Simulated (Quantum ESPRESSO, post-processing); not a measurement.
# Si/GaP(110) interfaces, stepped through the in-plane cubic lattice constant, part 5 of 10

What law, if any, do the results for Si/GaP(110) interfaces follow against the in-plane cubic lattice constant?

Quantum ESPRESSO 7.5; plane-wave DFT, LDA, GBRV ultrasoft pseudopotentials.

So far. Step 5 (Variable-cell relaxation, 5.332 Å):  The last row is no step: it is a fresh SCF in the final cell with a new plane-wave basis, +1 meV from the row before.

## Step 8: Self-consistent run, 5.332 Å

The self-consistent run of this member.

System of this step: Si/GaP(110) superlattice, 6 + 6 layers, a = 5.332 Å in the plane. The cell holds 24 atoms: 12 Si, 6 Ga and 6 P. Its edges and angles: a = 5.332 Å, b = 3.770 Å, c = 23.120 Å, α = 90.0°, β = 90.0°, γ = 90.0°. The structure's axis is c.

m0.scf.in reads:

```
&control
  prefix = 'm0.scf'
  outdir = './out'
  pseudo_dir = './pseudo'
  calculation = 'scf'
  tprnfor = .true.
/
&system
  ibrav = 0
  nat = 24
  ntyp = 3
  ecutwfc = 40
  ecutrho = 200
  occupations = 'smearing'
  smearing = 'fd'
  degauss = 0.002
/
&electrons
  conv_thr = 1e-08
  mixing_beta = 0.4
  electron_maxstep = 160
  mixing_mode = 'TF'
  mixing_ndim = 12
/
ATOMIC_SPECIES
  Si  28.0850  si_lda_v1.uspp.F.UPF
  Ga  69.7230  ga_lda_v1.4.uspp.F.UPF
  P   30.9738  p_lda_v1.5.uspp.F.UPF
CELL_PARAMETERS angstrom
  5.33200000000000 0.00000000000000 0.00000000000000
  0.00000000000000 3.77029335700000 0.00000000000000
  0.00000000000000 0.00000000000000 23.12037104100000
ATOMIC_POSITIONS crystal
  Si  -0.001741014700 0.000000000000 0.000000000000
  Si  0.251741016400 0.500000000000 0.000000000000
  Si  0.498258981300 0.500000000000 0.083509357379
  Si  0.751741017000 0.000000000000 0.083509357379
  Si  -0.001741014700 0.000000000000 0.167018714758
  Si  0.251741016400 0.500000000000 0.167018714758
  Si  0.498258981300 0.500000000000 0.250528072137
  Si  0.751741017000 0.000000000000 0.250528072137
  Si  -0.001741014700 0.000000000000 0.334037429516
  Si  0.251741016400 0.500000000000 0.334037429516
  Si  0.498258981300 0.500000000000 0.417546786895
  Si  0.751741017000 0.000000000000 0.417546786895
  Ga  -0.001531263300 0.000000000000 0.501056144275
  P   0.251531071700 0.500000000000 0.501056144275
  Ga  0.498469120500 0.500000000000 0.584213453562
  P   0.751531071200 0.000000000000 0.584213453562
  Ga  -0.001531263300 0.000000000000 0.667370762850
  P   0.251531071700 0.500000000000 0.667370762850
  Ga  0.498469120500 0.500000000000 0.750528072137
  P   0.751531071200 0.000000000000 0.750528072137
  Ga  -0.001531263300 0.000000000000 0.833685381425
  P   0.251531071700 0.500000000000 0.833685381425
  Ga  0.498469120500 0.500000000000 0.916842690712
  P   0.751531071200 0.000000000000 0.916842690712
K_POINTS automatic
  4 6 1 0 0 0
```

Command:

```console
> OMP_NUM_THREADS=1 mpirun -n 4 pw.x -nk 2 -in m0.scf.in > m0.scf.out
```

The log of the run:

```text
[banner, memory and clock lines left out]
Program PWSCF v.7.5 starts

          URL

     Message from routine setup:
     using ibrav=0 with symmetry is DISCOURAGED, use correct ibrav instead

     bravais-lattice index     =            0
     lattice parameter (alat)  =      10.0760  a.u.
     unit-cell volume          =    3136.5823 (a.u.)^3
     number of atoms/cell      =           24
     number of atomic types    =            3
     number of electrons       =       192.00
     number of Kohn-Sham states=          115
     kinetic-energy cutoff     =      40.0000  Ry
     charge density cutoff     =     200.0000  Ry
     scf convergence threshold =      1.0E-08
     mixing beta               =       0.4000
     number of iterations used =           12  TF        mixing
     Exchange-correlation=  SLA  PZ   NOGX NOGC
                           (   1   1   0   0   0   0   0)

     celldm(1)=  10.076020  celldm(2)=   0.000000  celldm(3)=   0.000000
     celldm(4)=   0.000000  celldm(5)=   0.000000  celldm(6)=   0.000000

     crystal axes: (cart. coord. in units of alat)
               a(1) = (   1.000000   0.000000   0.000000 )
               a(2) = (   0.000000   0.707107   0.000000 )
               a(3) = (   0.000000   0.000000   4.336154 )

     reciprocal axes: (cart. coord. in units 2 pi/alat)
               b(1) = (  1.000000  0.000000  0.000000 )
               b(2) = (  0.000000  1.414214  0.000000 )
               b(3) = (  0.000000  0.000000  0.230619 )

     PseudoPot. # 1 for Si read from file:
     ./pseudo/si_lda_v1.uspp.F.UPF
     Pseudo is Ultrasoft + core correction, Zval =  4.0
     Generated by new atomic code, or converted to UPF format
     Using radial grid of  899 points,  6 beta functions with:
                l(1) =   0
                l(2) =   0
                l(3) =   1
                l(4) =   1
                l(5) =   2
                l(6) =   2
     Q(r) pseudized with  8 coefficients,  rinner =    0.900   0.900   0.900
                                                       0.900   0.900

     PseudoPot. # 2 for Ga read from file:
     ./pseudo/ga_lda_v1.4.uspp.F.UPF
     Pseudo is Ultrasoft + core correction, Zval = 19.0
     Generated by new atomic code, or converted to UPF format
     Using radial grid of  871 points,  6 beta functions with:
                l(1) =   0
                l(2) =   0
                l(3) =   1
                l(4) =   1
                l(5) =   2
                l(6) =   2
     Q(r) pseudized with  8 coefficients,  rinner =    1.250   1.250   1.250
                                                       1.250   1.250

     PseudoPot. # 3 for P  read from file:
     ./pseudo/p_lda_v1.5.uspp.F.UPF
     Pseudo is Ultrasoft + core correction, Zval =  5.0
     Generated by new atomic code, or converted to UPF format
     Using radial grid of  903 points,  6 beta functions with:
                l(1) =   0
                l(2) =   0
                l(3) =   1
                l(4) =   1
                l(5) =   2
                l(6) =   2
     Q(r) pseudized with  8 coefficients,  rinner =    1.300   1.300   1.300
                                                       1.300   1.300

     atomic species   valence    mass     pseudopotential
     Si                4.00    28.08500     Si( 1.00)
     Ga               19.00    69.72300     Ga( 1.00)
     P                 5.00    30.97380     P ( 1.00)

      2 Sym. Ops. (no inversion) found

   Cartesian axes

     site n.     atom                  positions (alat units)
         1        Si     tau(   1) = (  -0.0017410   0.0000000   0.0000000  )
         2        Si     tau(   2) = (   0.2517410   0.3535534   0.0000000  )
         3        Si     tau(   3) = (   0.4982590   0.3535534   0.3621094  )
         4        Si     tau(   4) = (   0.7517410   0.0000000   0.3621094  )
         5        Si     tau(   5) = (  -0.0017410   0.0000000   0.7242188  )
         6        Si     tau(   6) = (   0.2517410   0.3535534   0.7242188  )
         7        Si     tau(   7) = (   0.4982590   0.3535534   1.0863282  )
         8        Si     tau(   8) = (   0.7517410   0.0000000   1.0863282  )
         9        Si     tau(   9) = (  -0.0017410   0.0000000   1.4484376  )
        10        Si     tau(  10) = (   0.2517410   0.3535534   1.4484376  )
        11        Si     tau(  11) = (   0.4982590   0.3535534   1.8105470  )
        12        Si     tau(  12) = (   0.7517410   0.0000000   1.8105470  )
        13        Ga     tau(  13) = (  -0.0015313   0.0000000   2.1726564  )
        14        P      tau(  14) = (   0.2515311   0.3535534   2.1726564  )
        15        Ga     tau(  15) = (   0.4984691   0.3535534   2.5332393  )
        16        P      tau(  16) = (   0.7515311   0.0000000   2.5332393  )
        17        Ga     tau(  17) = (  -0.0015313   0.0000000   2.8938221  )
        18        P      tau(  18) = (   0.2515311   0.3535534   2.8938221  )
        19        Ga     tau(  19) = (   0.4984691   0.3535534   3.2544050  )
        20        P      tau(  20) = (   0.7515311   0.0000000   3.2544050  )
        21        Ga     tau(  21) = (  -0.0015313   0.0000000   3.6149879  )
        22        P      tau(  22) = (   0.2515311   0.3535534   3.6149879  )
        23        Ga     tau(  23) = (   0.4984691   0.3535534   3.9755707  )
        24        P      tau(  24) = (   0.7515311   0.0000000   3.9755707  )

     number of k points=    12  Fermi-Dirac smearing, width (Ry)=  0.0020
                       cart. coord. in units 2pi/alat
        k(    1) = (   0.0000000   0.0000000   0.0000000), wk =   0.0833333
        k(    2) = (   0.0000000   0.2357023   0.0000000), wk =   0.1666667
        k(    3) = (   0.0000000   0.4714045   0.0000000), wk =   0.1666667
        k(    4) = (   0.0000000  -0.7071068   0.0000000), wk =   0.0833333
        k(    5) = (   0.2500000   0.0000000   0.0000000), wk =   0.1666667
        k(    6) = (   0.2500000   0.2357023   0.0000000), wk =   0.3333333
        k(    7) = (   0.2500000   0.4714045   0.0000000), wk =   0.3333333
        k(    8) = (   0.2500000  -0.7071068   0.0000000), wk =   0.1666667
        k(    9) = (  -0.5000000   0.0000000   0.0000000), wk =   0.0833333
        k(   10) = (  -0.5000000   0.2357023   0.0000000), wk =   0.1666667
        k(   11) = (  -0.5000000   0.4714045   0.0000000), wk =   0.1666667
        k(   12) = (  -0.5000000  -0.7071068   0.0000000), wk =   0.0833333

     Dense  grid:   149725 G-vectors     FFT dimensions: (  45,  36, 200)

     Smooth grid:   107211 G-vectors     FFT dimensions: (  45,  30, 180)

[...]
-7.5122  -7.5106  -7.4999  -7.4974  -7.4875  -7.4865  -7.4713  -7.4711
    -7.4407  -7.4359  -7.4233  -7.4169  -7.3756  -7.3705  -7.3575  -7.3525
    -3.6524  -3.6421  -3.3368  -3.3337  -2.8603  -2.8597  -2.2987  -2.2979
    -1.7686  -1.7653  -0.9707  -0.9660  -0.2395  -0.2367   0.4719   0.4734
     0.5458   0.5459   0.6713   0.6726   0.8777   0.8785   0.9721   0.9750
     3.2454   3.2496   3.3349   3.3365   3.7621   3.7621   3.7925   3.7931
     4.1213   4.1226   4.1721   4.1722   4.6525   4.6526   4.6609   4.6609
     4.8104   4.8107   5.2369   5.2372   5.3103   5.3123   5.9680   5.9699
     8.7632   8.7639   8.8367   8.8371   9.3009   9.3093   9.4985   9.4997
     9.5619   9.5631   9.6678   9.6682   9.7263   9.7274  10.9358  10.9367
    10.9852  10.9852  11.1356

          k =-0.5000 0.0000 0.0000 ( 13364 PWs)   bands (ev):

   -86.6824 -86.6807 -86.6769 -86.6764 -86.6752 -86.6747 -86.6586 -86.6583
   -86.6558 -86.6556 -86.6542 -86.6540 -86.5413 -86.5391 -86.5366 -86.5346
   -86.5207 -86.5159  -7.6926  -7.6918  -7.6816  -7.6804  -7.6217  -7.6199
    -7.5891  -7.5875  -7.5742  -7.5737  -7.5693  -7.5691  -7.5201  -7.5189
    -7.5122  -7.5091  -7.4993  -7.4974  -7.4879  -7.4869  -7.4727  -7.4724
    -7.4491  -7.4441  -7.4427  -7.4396  -7.3705  -7.3654  -7.3550  -7.3499
    -4.6588  -4.6514  -4.3630  -4.3596  -3.9129  -3.9123  -3.4915  -3.4910
    -3.0766  -3.0738  -2.6156  -2.6127   0.1101   0.1117   0.9236   0.9240
     0.9600   0.9602   2.5418   2.5428   2.6124   2.6131   3.6535   3.6550
     4.9447   4.9463   5.2156   5.2174   5.3076   5.3151   5.4015   5.4035
     5.5030   5.5034   5.6250   5.6261   5.6706   5.6726   5.8009   5.8015
     5.8276   5.8291   5.9388   5.9398   6.1619   6.1634   6.2268   6.2331
     8.5069   8.5112   8.9119   8.9135   9.3047   9.3091   9.4906   9.4914
     9.5958   9.5966   9.7071   9.7074  10.4750  10.4804  10.7093  10.7121
    10.8473  10.8519  10.9564

          k =-0.5000 0.2357 0.0000 ( 13378 PWs)   bands (ev):

   -86.6824 -86.6808 -86.6769 -86.6764 -86.6752 -86.6748 -86.6586 -86.6584
   -86.6558 -86.6555 -86.6543 -86.6540 -86.5413 -86.5392 -86.5366 -86.5347
   -86.5207 -86.5159  -7.6946  -7.6940  -7.6828  -7.6815  -7.6268  -7.6248
    -7.5854  -7.5840  -7.5706  -7.5701  -7.5680  -7.5678  -7.5161  -7.5145
    -7.5061  -7.5057  -7.5038  -7.5025  -7.4861  -7.4851  -7.4777  -7.4775
    -7.4492  -7.4448  -7.4431  -7.4367  -7.3680  -7.3630  -7.3602  -7.3551
    -4.4445  -4.4367  -4.1496  -4.1463  -3.7007  -3.7002  -3.2610  -3.2605
    -2.8384  -2.8355  -2.3669  -2.3639   0.2465   0.2482   1.0285   1.0291
     1.0696   1.0700   2.2993   2.3007   2.4272   2.4281   2.8418   2.8430
     3.9880   3.9907   4.0651   4.0684   4.1974   4.1999   4.2574   4.2583
     4.6328   4.6336   5.1730   5.1753   5.2702   5.2705   5.6405   5.6414
     5.7913   5.7933   5.9969   5.9982   6.0381   6.0386   6.3076   6.3141
     9.2623   9.2690   9.7986   9.8009   9.9675   9.9680  10.0986  10.0997
    10.5436  10.5450  10.5996  10.5998  10.7980  10.7983  10.8725  10.8735
    10.9690  10.9703  11.5629

          k =-0.5000 0.4714 0.0000 ( 13442 PWs)   bands (ev):

   -86.6825 -86.6808 -86.6771 -86.6764 -86.6754 -86.6748 -86.6586 -86.6584
   -86.6560 -86.6557 -86.6543 -86.6540 -86.5414 -86.5392 -86.5368 -86.5347
   -86.5208 -86.5159  -7.7050  -7.7046  -7.6959  -7.6947  -7.6342  -7.6319
    -7.5773  -7.5763  -7.5657  -7.5655  -7.5569  -7.5568  -7.5163  -7.5145
    -7.5132  -7.5106  -7.4991  -7.4962  -7.4858  -7.4856  -7.4815  -7.4812
    -7.4446  -7.4401  -7.4314  -7.4248  -7.3704  -7.3653  -7.3614  -7.3564
    -3.9083  -3.8991  -3.6079  -3.6048  -3.1572  -3.1566  -2.6379  -2.6372
    -2.1807  -2.1778  -1.6516  -1.6483   0.3603   0.3630   0.8519   0.8532
     0.9242   0.9252   0.9888   0.9895   1.2270   1.2287   1.2466   1.2488
     2.9294   2.9327   3.0076   3.0083   3.1800   3.1819   4.0065   4.0070
     4.0659   4.0660   4.4548   4.4558   5.1381   5.1385   5.1681   5.1684
     5.5273   5.5291   5.6519   5.6524   5.9478   5.9479   6.1793   6.1826
     9.1805   9.1877   9.7586   9.7603   9.8564   9.8575  10.0893  10.0913
    10.2012  10.2029  10.8476  10.8488  10.9475  10.9498  11.1695  11.1708
    11.2701  11.2720  11.5742

          k =-0.5000-0.7071 0.0000 ( 13448 PWs)   bands (ev):

   -86.6825 -86.6808 -86.6771 -86.6765 -86.6754 -86.6748 -86.6586 -86.6584
   -86.6560 -86.6557 -86.6543 -86.6541 -86.5414 -86.5392 -86.5368 -86.5347
   -86.5208 -86.5160  -7.7120  -7.7119  -7.7056  -7.7044  -7.6376  -7.6350
    -7.5740  -7.5731  -7.5641  -7.5640  -7.5499  -7.5499  -7.5211  -7.5195
    -7.5172  -7.5141  -7.4937  -7.4916  -7.4887  -7.4882  -7.4759  -7.4756
    -7.4411  -7.4364  -7.4236  -7.4173  -7.3753  -7.3702  -7.3569  -7.3518
    -3.5407  -3.5300  -3.2257  -3.2227  -2.7681  -2.7675  -2.1261  -2.1253
    -1.6010  -1.5979  -0.8406  -0.8366  -0.1563  -0.1542   0.1534   0.1554
     0.2529   0.2533   0.3307   0.3311   0.3801   0.3803   0.4998   0.5032
     2.9986   3.0034   3.1405   3.1416   3.3141   3.3144   3.4135   3.4161
     4.2515   4.2551   4.4089   4.4101   4.5091   4.5100   4.6664   4.6702
     5.4723   5.4753   5.5374   5.5374   5.9841   5.9854   6.1485   6.1502
     8.6281   8.6317   9.8693   9.8715   9.9356   9.9359  10.4091  10.4095
    10.5427  10.5447  10.9072  10.9078  10.9453  10.9456  11.0425  11.0452
    11.0846  11.0858  11.3373

     the Fermi energy is     7.6738 ev

!    total energy              =   -2699.08415458 Ry
     estimated scf accuracy    <          3.5E-09 Ry
     smearing contrib. (-TS)   =      -0.00000024 Ry
     internal energy E=F+TS    =   -2699.08415434 Ry

     The total energy is F=E-TS. E is the sum of the following terms:
     one-electron contribution =   -5376.06046082 Ry
     hartree contribution      =    2758.13111356 Ry
     xc contribution           =    -374.38367867 Ry
     ewald contribution        =     293.22887160 Ry

     convergence has been achieved in  23 iterations

     Forces acting on atoms (cartesian axes, Ry/au):

     atom    1 type  1   force =    -0.00991392    0.00000000   -0.00920055
     atom    2 type  1   force =    -0.01062843    0.00000000    0.00562671
     atom    3 type  1   force =    -0.00483924    0.00000000    0.00419566
     atom    4 type  1   force =    -0.00504833    0.00000000   -0.00513009
     atom    5 type  1   force =     0.00109574    0.00000000   -0.00048638
     atom    6 type  1   force =     0.00027987    0.00000000    0.00052201
     atom    7 type  1   force =     0.00115644    0.00000000    0.00048428
     atom    8 type  1   force =     0.00027150    0.00000000   -0.00049322
     atom    9 type  1   force =    -0.00481070    0.00000000   -0.00416910
     atom   10 type  1   force =    -0.00518141    0.00000000    0.00524926
     atom   11 type  1   force =    -0.01053125    0.00000000    0.01058935
     atom   12 type  1   force =    -0.00953876    0.00000000   -0.00357927
     atom   13 type  2   force =    -0.00103160    0.00000000   -0.00007713
     atom   14 type  3   force =     0.02065783    0.00000000   -0.01288039
     atom   15 type  2   force =     0.00432479    0.00000000   -0.00136398
     atom   16 type  3   force =     0.00594688    0.00000000    0.00517607
     atom   17 type  2   force =    -0.00134380    0.00000000   -0.00073905
     atom   18 type  3   force =     0.00008958    0.00000000   -0.00231715
     atom   19 type  2   force =    -0.00137816    0.00000000    0.00075652
     atom   20 type  3   force =     0.00011118    0.00000000    0.00230614
     atom   21 type  2   force =     0.00428388    0.00000000    0.00128979
     atom   22 type  3   force =     0.00602859    0.00000000   -0.00528926
     atom   23 type  2   force =    -0.00001098    0.00000000   -0.00175301
     atom   24 type  3   force =     0.02001028    0.00000000    0.01128279

     Total force =     0.046400     Total SCF correction =     0.000184

     XML data file, charge density, pseudopotentials, collected wavefunctions

                                        0.00s GPU  (     802 calls)
```

Elapsed: 7.2 min, on 4 MPI ranks of Arm Neoverse V1, shared host; peak memory 1.3 GiB; 29 min of CPU time.

Numbers from this step:

* free energy: -36722.9107 eV
* Fermi energy: 7.674 eV

## Step 9: Potential by pp.x, 5.332 Å

m0.pot.in reads:

```
&inputpp
  prefix = 'm0.scf'
  outdir = './out'
  filplot = 'm0.pot.dat'
  plot_num = 11
/
```

Command:

```console
> OMP_NUM_THREADS=1 mpirun -n 4 pp.x -in m0.pot.in > m0.pot.out
```

The log of the run:

```text
[banner, memory and clock lines left out]
Program POST-PROC v.7.5 starts

          URL

     ./out/m0.scf.save/

     IMPORTANT: XC functional enforced from input :
     Exchange-correlation= PZ
                           (   1   1   0   0   0   0   0)
     Any further DFT definition will be discarded
     Please, verify this is what you really want

     Calling punch_plot, plot_num =  11
     Writing data to file  m0.pot.dat
     Message from routine chdens:
     namelist plot not found or invalid, exiting
```

It took 1.4 s on 4 MPI ranks; peak memory 0.16 GiB; 5.5 s of CPU time.

Electrostatic potential energy of an electron; zero at the Fermi level. Potential energy, planar mean against z:

```csv
z (Å),"potential energy, planar mean (eV)"
0.0,-10.1
0.5,-5.01
1.0,-0.955
1.5,-6.06
2.0,-9.88
2.5,-3.97
3.0,-1.09
3.5,-7.08
4.0,-9.52
4.5,-3.01
5.0,-1.51
5.5,-8.01
6.0,-8.99
6.5,-2.24
7.0,-2.10
7.5,-8.84
8.0,-8.22
8.5,-1.64
9.0,-2.83
9.5,-9.44
10.0,-7.29
10.5,-1.06
11.0,-3.69
11.5,-10.6
12.0,-6.56
12.5,-0.697
13.0,-4.99
13.5,-10.8
14.0,-5.22
14.5,-0.682
15.0,-6.31
15.5,-10.7
16.0,-3.94
16.5,-0.906
17.0,-7.64
17.5,-10.2
18.0,-2.77
18.5,-1.33
19.0,-8.77
19.5,-9.43
20.0,-1.82
20.5,-2.17
21.0,-9.71
21.5,-8.42
22.0,-1.29
22.5,-3.25
23.0,-9.71
```

## Step 10: The line-up

Bulk edges are hung on the mean potential of each side.

This step gave:

```
mean potential in the stack, first crystal                       : 2.318 eV
valence top over the bulk's mean potential, first crystal        : 5.135 eV
conduction bottom over the bulk's mean potential, first crystal  : 5.347 eV
slope of the running mean in the stack, first crystal            : 1.66e-4 eV/Å
period along the stack, first crystal                            : 3.862 Å
mean potential in the stack, second crystal                      : 2.105 eV
valence top over the bulk's mean potential, second crystal       : 5.042 eV
conduction bottom over the bulk's mean potential, second crystal : 6.239 eV
slope of the running mean in the stack, second crystal           : -3.21e-4 eV/Å
period along the stack, second crystal                           : 3.845 Å
```

(Continued in part 6 of 10.)

[Logs are printed without paths, hosts, clocks, repeated set-up lines and the standing remarks that a program may print on its own settings, such as how far it seeks lower states.]

[Hosts, paths, dates, database ids (printed as entryN), source tags and the programs' standing remarks are cut or masked in the printed files.]

[Maps of the electrostatic potential energy from the unnamed code leave out the sawtooth potential of an applied field or a dipole correction, so their vacuum need not be flat; planar profiles and work functions include it.]
